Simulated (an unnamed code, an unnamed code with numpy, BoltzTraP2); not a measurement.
# NaTlI2 (invented, alpha-NaFeO2 type): Seebeck coefficient, 300 K against p-type doping, fitted and tested on a withheld row

System: NaTlI2 (invented, alpha-NaFeO2 type), 1 Na, 1 Tl and 2 I in the cell, space group R-3m. Cell as run: a = 8.118, b = 8.118, c = 8.118 Å, angles 32.6, 32.6, 32.6°, 4 atoms. From the study “Carriers in NaTlI2 (invented, alpha-NaFeO2 type)”.

Method: DFT LDA, scalar-relativistic, plane waves, PAW (unnamed code). Settings shared by all rows: cutoff 420 eV. Semilocal functionals usually give gaps that are too small, and light masses that are too light along with them. Spin–orbit coupling is left out, which can shift and split bands of the heavier elements. The structure was built on a prototype and is not known to exist; its stability against other structures was not tested.

Boltzmann transport in rigid bands with a constant relaxation time, without phonon drag. Mean of the diagonal.

Results; the value marked ? is withheld:

```csv
p-type doping (cm⁻³),"Seebeck coefficient, 300 K (μV/K)"
1.000e17,640.1
1.000e18,442.2
3.000e18,?
1.000e19,248.8
3.000e19,164.5
1.000e20,90.4
3.000e20,48.6
1.000e21,42.1
```

**Question.** What Seebeck coefficient, 300 K should the row at p-type doping = 3.000e18 cm⁻³ hold? Fit a suitable law to the other rows.

**Law.** For a non-degenerate semiconductor the Seebeck coefficient moves by (k/e) ln 10 = 198 μV/K for each decade of carriers, a straight line in log10 n. Only rows with |S| over 200 μV/K (a picked bound, near the onset of degeneracy) and past any maximum of |S| are used. In symbols, S = c0 + c1 log10 n, with Seebeck coefficient, 300 K in μV/K.

**Fit.** Least squares on 3 rows: the means are 18 for log10 n and 443.7 for the value; the sums about the means are Sxx = 2 and Sxy = -391.3. So c1 = Sxy/Sxx = -195.65 and c0 = 443.7 − c1 × 18 = 3965.4.

```csv
p-type doping (cm⁻³),log10 n,computed,fit,computed − fit
1.000e17,17,640.1,639.35,0.75
1.000e18,18,442.2,443.70,-1.50
1.000e19,19,248.8,248.05,0.75
```

The slope is -196 μV/K a decade, 99 % of the non-degenerate 198.

**Prediction.** At p-type doping = 3.000e18 cm⁻³, log10 n = 18.477, so the law predicts 350.37 μV/K. The computed value is 348.6 μV/K, 1.77 below the prediction (0.5 % of it). The row lies between fitted rows, so this is an interpolation.

Wall times in the study that this comes from, which may hold more runs than are used here (unnamed code, LDA, NaTlI2, 4 atoms, cutoff 420 eV), all on 2 threads of Intel Xeon 6975P-C (Granite Rapids), shared host:

| run | k-mesh | dense mesh | runs | wall time |
| --- | --- | --- | --- | --- |
| SCF | 6×6×6 | – | 1 | 2.2 s |
| cell relaxation | 6×6×6 | – | 1 | 23 s |
| cell relaxation | 9×9×9 | – | 2 | 12 to 16 s each |
| SCF, dense-mesh levels and bands, from a saved state | 9×9×9 | 18×18×18 | 1 | 30 s |
| SCF and states at listed k-points, from a saved state | 9×9×9 | – | 3 | 5.8 to 17 s each |

[Launcher and loader lines and one remark on files are left out of these logs.]

[Logs are printed without paths, hosts, clocks, repeated set-up lines and the standing remarks that a program may print on its own settings, such as how far it seeks lower states.]

[Hosts, paths, dates, database ids (printed as entryN), source tags and the programs' standing remarks are cut or masked in the printed files.]
